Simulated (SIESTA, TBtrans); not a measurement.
**Transport through 9 atomic layers of GaAs(001), As-terminated, between Fe(100) leads (relaxed at zero bias, lead layers held)**

A study of how the conductance of 9 atomic layers of GaAs(001), As-terminated, between Fe(100) leads (relaxed at zero bias, lead layers held) changes with the level of theory. The current runs along the third cell vector; the first and last atoms are layers of the leads.

Calculated with SIESTA 5.4.2 and TBtrans 5.4.2; PBE, numerical atomic orbitals (DZP), PseudoDojo norm-conserving files converted to PSML; other levels are named step by step, in the first sound run; inputs show where later runs differ.

## 1. Set-up

The cell holds 43 atoms: 34 Fe, 5 As and 4 Ga. Cell: a = 4.002 Å, b = 4.002 Å, c = 37.591 Å, α = 90.0°, β = 90.0°, γ = 90.0°. Regions: left electrode layer, 12 atoms (12 Fe); scattering region, 19 atoms (10 Fe, 5 As and 4 Ga); right electrode layer, 12 atoms (12 Fe). The structure's axis is c.

## 2. Relaxing the channel

Contact distances set the coupling to the leads, so they are relaxed before any transport step; the lead layers are held so that they stay copies of the electrode cell.

Contents of RELAX.fdf:

```
SystemLabel RELAX
NumberOfAtoms 43
NumberOfSpecies 3
%block ChemicalSpeciesLabel
  1 26 Fe
  2 33 As
  3 31 Ga
%endblock ChemicalSpeciesLabel
LatticeConstant 1.0 Ang
%block LatticeVectors
  4.002224 0.000000 0.000000
  0.000000 4.002224 0.000000
  0.000000 0.000000 37.590556
%endblock LatticeVectors
AtomicCoordinatesFormat Ang
%block AtomicCoordinatesAndAtomicSpecies
  0.000000 0.000000 0.707500 1
  2.001112 2.001112 0.707500 1
  2.001112 0.000000 2.122500 1
  0.000000 2.001112 2.122500 1
  0.000000 0.000000 3.537500 1
  2.001112 2.001112 3.537500 1
  2.001112 0.000000 4.952500 1
  0.000000 2.001112 4.952500 1
  0.000000 0.000000 6.367500 1
  2.001112 2.001112 6.367500 1
  2.001112 0.000000 7.782500 1
  0.000000 2.001112 7.782500 1
  0.000000 0.000000 9.197500 1
  2.001112 2.001112 9.197500 1
  2.001112 0.000000 10.612500 1
  0.000000 2.001112 10.612500 1
  0.000000 0.000000 12.256778 2
  2.001112 0.000000 13.714528 3
  2.001112 2.001112 15.172278 2
  0.000000 2.001112 16.630028 3
  0.000000 0.000000 18.087778 2
  2.001112 0.000000 19.545528 3
  2.001112 2.001112 21.003278 2
  0.000000 2.001112 22.461028 3
  0.000000 0.000000 23.918778 2
  2.001112 0.000000 25.563056 1
  0.000000 2.001112 25.563056 1
  0.000000 0.000000 26.978056 1
  2.001112 2.001112 26.978056 1
  2.001112 0.000000 28.393056 1
  0.000000 2.001112 28.393056 1
  0.000000 0.000000 29.808056 1
  2.001112 2.001112 29.808056 1
  2.001112 0.000000 31.223056 1
  0.000000 2.001112 31.223056 1
  0.000000 0.000000 32.638056 1
  2.001112 2.001112 32.638056 1
  2.001112 0.000000 34.053056 1
  0.000000 2.001112 34.053056 1
  0.000000 0.000000 35.468056 1
  2.001112 2.001112 35.468056 1
  2.001112 0.000000 36.883056 1
  0.000000 2.001112 36.883056 1
%endblock AtomicCoordinatesAndAtomicSpecies
%block DM.InitSpin
  1 2.50
  2 2.50
  3 2.50
  4 2.50
  5 2.50
  6 2.50
  7 2.50
  8 2.50
  9 2.50
  10 2.50
  11 2.50
  12 2.50
  13 2.50
  14 2.50
  15 2.50
  16 2.50
  26 2.50
  27 2.50
  28 2.50
  29 2.50
  30 2.50
  31 2.50
  32 2.50
  33 2.50
  34 2.50
  35 2.50
  36 2.50
  37 2.50
  38 2.50
  39 2.50
  40 2.50
  41 2.50
  42 2.50
  43 2.50
%endblock DM.InitSpin
XC.Functional GGA
XC.Authors PBE
PAO.BasisSize DZP
PAO.EnergyShift 0.01 Ry
PAO.SplitNorm 0.15
Mesh.Cutoff 200 Ry
ElectronicTemperature 1200 K
Spin polarized
MaxSCFIterations 100
SCF.MustConverge false
SCF.DM.Tolerance 0.001
SCF.H.Tolerance 0.01 eV
SCF.Mixer.Method Pulay
SCF.Mixer.Weight 0.1
SCF.Mixer.History 8
WriteMullikenPop 1
%block kgrid.MonkhorstPack
  3 0 0 0.0
  0 3 0 0.0
  0 0 1 0.0
%endblock kgrid.MonkhorstPack
MD.TypeOfRun Broyden
MD.Steps 14
MD.MaxForceTol 0.1 eV/Ang
MD.MaxDispl 0.15 Ang
Geometry.Must.Converge false
WriteForces true
WriteMDXmol true
%block Geometry.Constraints
  atom [1 -- 12]
  atom [32 -- 43]
%endblock Geometry.Constraints
```

Command:

```bash
> OMP_NUM_THREADS=1 mpirun -n 4 siesta RELAX.fdf > relax.out
```

The program printed:

```text
[set-up: chosen lines alone; mixer, timer, moment and ruler lines and repeats of a warning are left out throughout]
                           *  WELCOME TO SIESTA  *
reinit: Reading from file RELAX.fdf
reinit: System Label: RELAX
Semicore shell(s) with  8 electrons included in the valence for Fe
Semicore shell(s) with 10 electrons included in the valence for As
Semicore shell(s) with 10 electrons included in the valence for Ga
%block PAO.Basis                 # Define Basis set
# WARNING: This information might be incomplete!
Fe                    5                    # Species label, number of l-shells
 n=3   0   1                         # n, l, Nzeta
   2.379
   1.000
 n=4   0   2                         # n, l, Nzeta
   6.575      4.796
   1.000      1.000
 n=3   1   1                         # n, l, Nzeta
   2.635
   1.000
 n=4   1   1                         # n, l, Nzeta
   6.575
   1.000
 n=3   2   2                         # n, l, Nzeta
   4.098      2.575
   1.000      1.000
As                    4                    # Species label, number of l-shells
 n=4   0   2                         # n, l, Nzeta
   4.878      3.442
   1.000      1.000
 n=4   1   2                         # n, l, Nzeta
   6.330      4.543
   1.000      1.000
 n=3   2   1                         # n, l, Nzeta
   2.547
   1.000
 n=4   2   1                         # n, l, Nzeta
   6.330
   1.000
Ga                    4                    # Species label, number of l-shells
 n=4   0   2                         # n, l, Nzeta
   5.761      4.135
   1.000      1.000
 n=4   1   2                         # n, l, Nzeta
   7.969      5.866
   1.000      1.000
 n=3   2   1                         # n, l, Nzeta
   3.094
   1.000
 n=4   2   1                         # n, l, Nzeta
   7.969
   1.000
%endblock PAO.Basis
siesta: System type = bulk
initatomlists: Number of atoms, orbitals, and projectors:     43   808   774
redata: Spin configuration                          = collinear
redata: Mesh Cutoff                                 =   200.0000 Ry
redata: Max. number of SCF Iter                     =      100
Total number of electrons:   671.000000
siesta: k-grid: Number of k-points = 5
  [ 1 -- 12 ]
  [ 32 -- 43 ]
                        Begin Broyden opt. move =      0
Attempting to read DM from file... Failed...
InitMesh: MESH = 36 x 36 x 320 = 414720
InitMesh: Mesh cutoff (required, used) =   200.000   200.283 Ry
[...]
iscf     Eharris(eV)        E_KS(eV)     FreeEng(eV)     dDmax    Ef(eV) dHmax(eV)
   scf:    1  -138097.614297  -138520.178371  -138521.469115  0.468796 -2.226842 39.554474
   scf:    2  -113907.474788  -130631.703427  -130633.106099  0.297390 -3.947385597.519128
   scf:    3  -118435.373197  -134873.335006  -134875.148862  0.656675 -3.032728456.902503
   scf:    4  -138836.175728  -138433.067500  -138434.282678  0.384170 -3.056318 71.206160
   scf:    5  -138615.107494  -138616.806951  -138618.013475  0.250257 -3.127760 34.058718
   scf:    6  -138488.194054  -138595.172687  -138596.370604  0.102500 -3.148679 50.701003
   scf:    7  -138556.393450  -138625.801313  -138626.913879  0.267251 -3.722652 34.497908
   scf:    8  -138617.003903  -138639.756362  -138640.906307  0.110527 -3.921686 34.257756
   scf:    9  -138659.916989  -138659.751779  -138660.937066  0.085744 -4.012972 18.052479
   scf:   10  -138671.702383  -138670.353397  -138671.585234  0.062530 -4.207214  8.204979
   scf:   11  -138657.015551  -138666.077461  -138667.260273  0.061558 -4.128352 14.550153
   scf:   12  -138633.272647  -138663.061571  -138664.275746  0.041614 -4.281215 22.230638
[... 121 or more further cycles, with the geometry moves between them ...]
   scf:   17  -138673.222477  -138673.222520  -138674.376474  0.000109 -4.208011  0.014728
   scf:   18  -138673.222519  -138673.222520  -138674.376477  0.000080 -4.208042  0.015601
   scf:   19  -138673.222449  -138673.222485  -138674.376485  0.000226 -4.208109  0.010590
   scf:   20  -138673.222435  -138673.222460  -138674.376489  0.000143 -4.208143  0.012582
   scf:   21  -138673.222435  -138673.222448  -138674.376491  0.000080 -4.208165  0.011322
   scf:   22  -138673.222473  -138673.222461  -138674.376487  0.000097 -4.208142  0.017114
   scf:   23  -138673.222273  -138673.222379  -138674.376478  0.000478 -4.208275  0.027916
   scf:   24  -138673.222169  -138673.222287  -138674.376505  0.000627 -4.208443  0.010857
   scf:   25  -138673.222256  -138673.222272  -138674.376505  0.000050 -4.208470  0.011889
   scf:   26  -138673.222177  -138673.222229  -138674.376503  0.000470 -4.208582  0.014657
   scf:   27  -138673.222559  -138673.222393  -138674.376500  0.001196 -4.208235  0.005614
   scf:   28  -138673.222393  -138673.222394  -138674.376499  0.000039 -4.208248  0.008913
SCF Convergence by DM+H criterion
max |DM_out - DM_in|         :     0.0000391229
max |H_out - H_in|      (eV) :     0.0089131234
SCF cycle converged after 28 iterations
[...]
siesta: E_KS(eV) =          -138673.2224
[...]
Max    0.072651    constrained
[...]
[... cut ...]
[...]
outcoor: Relaxed atomic coordinates (Ang):
[...]
siesta: Final energy (eV):
siesta:  Band Struct. =  -22729.782642
siesta:       Kinetic =   70552.159743
siesta:       Hartree =  266365.012098
siesta:         Edftu =       0.000000
siesta:       Eso     =       0.000000
siesta:    Ext. field =       0.000000
siesta:         Exch. =  -20800.454694
siesta:         Corr. =   -1177.086917
siesta:     Bulk bias =       0.000000
siesta:   Exch.-corr. =  -21977.541611
siesta:  Ion-electron = -605827.286399
siesta:       Ion-ion =  152214.433774
siesta:       Ekinion =       0.000000
siesta: D3 dispersion =       0.000000
siesta:         Total = -138673.222394
siesta:         Fermi =      -4.208248
[...]
WARNING: BASIS_ENTHALPY and BASIS_HARRIS_ENTHALPY files are deprecated. They will be removed in future releases.
[...]
Job completed
Job completed
```

Wall time 34 min (4 MPI ranks of Arm Neoverse V2, shared host); peak memory 1.3 GiB.

The steps of the relaxation:

```csv
step,energy less that of the first step (eV)
1,0.0000
2,-0.0743
3,-0.2067
4,-0.2122
5,-0.2351
6,-0.2305
7,-0.2358
```

The atoms that moved most (Å):

```csv
atom,dx,dy,dz,length
As17,0.000,0.000,-0.153,0.153
As25,0.000,0.000,0.152,0.152
Fe26,0.000,0.000,-0.039,0.039
Fe16,0.000,0.000,0.038,0.038
Ga24,0.000,0.000,-0.032,0.032
Ga18,0.000,0.000,0.030,0.030
Fe27,0.000,0.000,0.024,0.024
Fe15,0.000,0.000,-0.021,0.021
```

This step gave:

```yaml
free_energy: -138674.3765 eV
fermi_energy: -4.208 eV
orbitals: 808
largest_force_component_on_a_free_atom: 0.07265 eV/Å
geometry_steps: 8
```

Mulliken moment by element, in μB:

```csv
element,atoms,mean,spread (r.m.s.),least,largest
Fe,34,2.29,0.12,2.22,2.59
As,5,-0.03,0.05,-0.09,0.01
Ga,4,0.00,0.01,-0.01,0.01
```

The atoms farthest from the mean of their element:

```csv
atom,"x, y, z (Å)",Mulliken moment (μB)
Fe27,"0.00, 2.00, 25.59",2.59
Fe15,"2.00, 0.00, 10.59",2.59
Fe26,"2.00, 0.00, 25.52",2.58
Fe16,"0.00, 2.00, 10.65",2.58
Fe29,"2.00, 2.00, 26.98",2.41
Fe14,"2.00, 2.00, 9.19",2.40
Fe8,"0.00, 2.00, 4.95",2.22
Fe33,"2.00, 2.00, 29.81",2.22
```

The path lists 7 of the run's 8 geometries; the energy of the last one is missing from the table. From the first geometry to the last the energy changes by -0.238 eV.

## 3. One principal layer of the lead

This step: PBE, numerical atomic orbitals (DZP), PseudoDojo norm-conserving files converted to PSML; periodic bulk run (SIESTA 5.4.2).

System of this step: principal layer of the lead. The cell holds 12 atoms: 12 Fe. Its edges and angles: a = 4.002 Å, b = 4.002 Å, c = 8.490 Å, α = 90.0°, β = 90.0°, γ = 90.0°. The structure's axis is c.

First the electrode alone: a periodic run of one principal layer, saved for the self-energies. Its Fermi level is the reference for all that follows.

Contents of ELEC.fdf:

```
SystemLabel ELEC
NumberOfAtoms 12
NumberOfSpecies 3
%block ChemicalSpeciesLabel
  1 26 Fe
  2 33 As
  3 31 Ga
%endblock ChemicalSpeciesLabel
LatticeConstant 1.0 Ang
%block LatticeVectors
  4.002224 0.000000 0.000000
  0.000000 4.002224 0.000000
  0.000000 0.000000 8.490000
%endblock LatticeVectors
AtomicCoordinatesFormat Ang
%block AtomicCoordinatesAndAtomicSpecies
  0.000000 0.000000 0.707500 1
  2.001112 2.001112 0.707500 1
  2.001112 0.000000 2.122500 1
  0.000000 2.001112 2.122500 1
  0.000000 0.000000 3.537500 1
  2.001112 2.001112 3.537500 1
  2.001112 0.000000 4.952500 1
  0.000000 2.001112 4.952500 1
  0.000000 0.000000 6.367500 1
  2.001112 2.001112 6.367500 1
  2.001112 0.000000 7.782500 1
  0.000000 2.001112 7.782500 1
%endblock AtomicCoordinatesAndAtomicSpecies
%block DM.InitSpin
  1 2.50
  2 2.50
  3 2.50
  4 2.50
  5 2.50
  6 2.50
  7 2.50
  8 2.50
  9 2.50
  10 2.50
  11 2.50
  12 2.50
%endblock DM.InitSpin
XC.Functional GGA
XC.Authors PBE
PAO.BasisSize DZP
PAO.EnergyShift 0.01 Ry
PAO.SplitNorm 0.15
Mesh.Cutoff 300 Ry
ElectronicTemperature 300 K
Spin polarized
MaxSCFIterations 200
SCF.MustConverge true
SCF.DM.Tolerance 0.0001
SCF.H.Tolerance 0.001 eV
SCF.Mixer.Method Pulay
SCF.Mixer.Weight 0.05
SCF.Mixer.History 10
WriteMullikenPop 1
%block kgrid.MonkhorstPack
  6 0 0 0.0
  0 6 0 0.0
  0 0 12 0.0
%endblock kgrid.MonkhorstPack
Diag.ParallelOverK true
TS.HS.Save true
TS.DE.Save true
```

Command:

```bash
> OMP_NUM_THREADS=1 mpirun -n 4 siesta ELEC.fdf > periodic.lead.out
```

The program printed:

```text
[set-up: chosen lines alone; mixer, timer, moment and ruler lines and repeats of a warning are left out throughout]
                           *  WELCOME TO SIESTA  *
reinit: Reading from file ELEC.fdf
reinit: System Label: ELEC
Semicore shell(s) with  8 electrons included in the valence for Fe
Semicore shell(s) with 10 electrons included in the valence for As
Semicore shell(s) with 10 electrons included in the valence for Ga
%block PAO.Basis                 # Define Basis set
# WARNING: This information might be incomplete!
Fe                    5                    # Species label, number of l-shells
 n=3   0   1                         # n, l, Nzeta
   2.379
   1.000
 n=4   0   2                         # n, l, Nzeta
   6.575      4.796
   1.000      1.000
 n=3   1   1                         # n, l, Nzeta
   2.635
   1.000
 n=4   1   1                         # n, l, Nzeta
   6.575
   1.000
 n=3   2   2                         # n, l, Nzeta
   4.098      2.575
   1.000      1.000
As                    4                    # Species label, number of l-shells
 n=4   0   2                         # n, l, Nzeta
   4.878      3.442
   1.000      1.000
 n=4   1   2                         # n, l, Nzeta
   6.330      4.543
   1.000      1.000
 n=3   2   1                         # n, l, Nzeta
   2.547
   1.000
 n=4   2   1                         # n, l, Nzeta
   6.330
   1.000
Ga                    4                    # Species label, number of l-shells
 n=4   0   2                         # n, l, Nzeta
   5.761      4.135
   1.000      1.000
 n=4   1   2                         # n, l, Nzeta
   7.969      5.866
   1.000      1.000
 n=3   2   1                         # n, l, Nzeta
   3.094
   1.000
 n=4   2   1                         # n, l, Nzeta
   7.969
   1.000
%endblock PAO.Basis
siesta: System type = bulk
initatomlists: Number of atoms, orbitals, and projectors:     12   228   216
redata: Spin configuration                          = collinear
redata: Mesh Cutoff                                 =   300.0000 Ry
redata: Max. number of SCF Iter                     =      200
Total number of electrons:   192.000000
siesta: k-grid: Number of k-points = 240
Attempting to read DM from file... Failed...
InitMesh: MESH = 48 x 48 x 90 = 207360
InitMesh: Mesh cutoff (required, used) =   300.000   310.579 Ry
[...]
iscf     Eharris(eV)        E_KS(eV)     FreeEng(eV)     dDmax    Ef(eV) dHmax(eV)
   scf:    1   -40762.544081   -40880.024378   -40880.044632  0.476483 -2.216763 11.382260
   scf:    2   -40898.019531   -40889.247232   -40889.270209  0.043754 -2.578233  9.795123
   scf:    3   -40921.510044   -40915.604597   -40915.634112  0.238028 -4.828814  0.719027
   scf:    4   -40915.301884   -40915.642905   -40915.673283  0.023553 -4.565821  0.839085
   scf:    5   -40916.151918   -40915.890375   -40915.919462  0.038022 -4.657958  0.258410
   scf:    6   -40915.930461   -40915.914715   -40915.943966  0.004598 -4.704179  0.086423
   scf:    7   -40915.912724   -40915.917021   -40915.946484  0.008987 -4.748558  0.094943
   scf:    8   -40915.920448   -40915.919675   -40915.948928  0.001899 -4.727437  0.006093
   scf:    9   -40915.919744   -40915.919717   -40915.948949  0.000374 -4.728398  0.003354
   scf:   10   -40915.919711   -40915.919714   -40915.948948  0.000023 -4.728473  0.003535
   scf:   11   -40915.919717   -40915.919715   -40915.948949  0.000012 -4.728468  0.003492
   scf:   12   -40915.919753   -40915.919735   -40915.948951  0.000126 -4.727093  0.000810
mix: Pulay -- inversion failed, > SVD [rank/size] 7 / 9
   scf:   13   -40915.919733   -40915.919734   -40915.948951  0.000009 -4.727110  0.000733
SCF Convergence by DM+H criterion
max |DM_out - DM_in|         :     0.0000090428
max |H_out - H_in|      (eV) :     0.0007326963
SCF cycle converged after 13 iterations
[...]
siesta: E_KS(eV) =           -40915.9197
[...]
Max    0.000000    constrained
[...]
siesta: Final energy (eV):
siesta:  Band Struct. =   -6998.887456
siesta:       Kinetic =   18810.430183
siesta:       Hartree =    9997.167216
siesta:         Edftu =       0.000000
siesta:       Eso     =       0.000000
siesta:    Ext. field =       0.000000
siesta:         Exch. =   -5493.551747
siesta:         Corr. =    -315.207046
siesta:     Bulk bias =       0.000000
siesta:   Exch.-corr. =   -5808.758793
siesta:  Ion-electron =  -39971.668689
siesta:       Ion-ion =  -23943.089651
siesta:       Ekinion =       0.000000
siesta: D3 dispersion =       0.000000
siesta:         Total =  -40915.919734
siesta:         Fermi =      -4.727110
[...]
WARNING: BASIS_ENTHALPY and BASIS_HARRIS_ENTHALPY files are deprecated. They will be removed in future releases.
[...]
Mulliken Atomic Populations:
Atom #   charge [q] valence [e]      Sz [e]  Species
     1     0.000000   16.000000    2.223468  Fe
     2     0.000000   16.000000    2.223468  Fe
     3     0.000000   16.000000    2.223468  Fe
     4    -0.000000   16.000000    2.223468  Fe
     5     0.000000   16.000000    2.223468  Fe
     6    -0.000000   16.000000    2.223468  Fe
     7     0.000000   16.000000    2.223468  Fe
     8    -0.000000   16.000000    2.223468  Fe
     9     0.000000   16.000000    2.223468  Fe
    10    -0.000000   16.000000    2.223468  Fe
    11    -0.000000   16.000000    2.223468  Fe
    12    -0.000000   16.000000    2.223468  Fe
-------------------------------------------
 Total    -0.000000               26.681613
[...]
Job completed
Job completed
```

Elapsed: 86 s, on 4 MPI ranks; peak memory 0.96 GiB.

This step gave:

```
free energy                                    : -40915.9490 eV
Fermi energy                                   : -4.727 eV
orbitals                                       : 228
largest coupling past the next principal layer : 0 eV
```

Mulliken moment by atom:

```csv
atom,Mulliken moment (μB)
Fe1,2.22
Fe2,2.22
Fe3,2.22
Fe4,2.22
Fe5,2.22
Fe6,2.22
Fe7,2.22
Fe8,2.22
Fe9,2.22
Fe10,2.22
Fe11,2.22
Fe12,2.22
```

SIESTA lists orbital radii in bohr. The longest on the lead's atoms, 6.58 bohr, is 3.48 Å, so two such orbitals overlap up to 6.96 Å; the nearest atoms of layers two apart are 10.11 Å apart. The projectors of the pseudopotentials let the Hamiltonian reach a little farther than the overlap.

The open system couples each principal layer to its neighbours alone. The stored Hamiltonian has no element past the next layer.

[end of part 1 of 4]

[Logs are printed without paths, hosts, clocks, repeated set-up lines and the standing remarks that a program may print on its own settings, such as how far it seeks lower states.]

[Hosts, paths, dates, database ids (printed as entryN), source tags and the programs' standing remarks are cut or masked in the printed files.]

[The hand estimate by Mott's formula is printed only where it lies within 25 % of the full integral.]
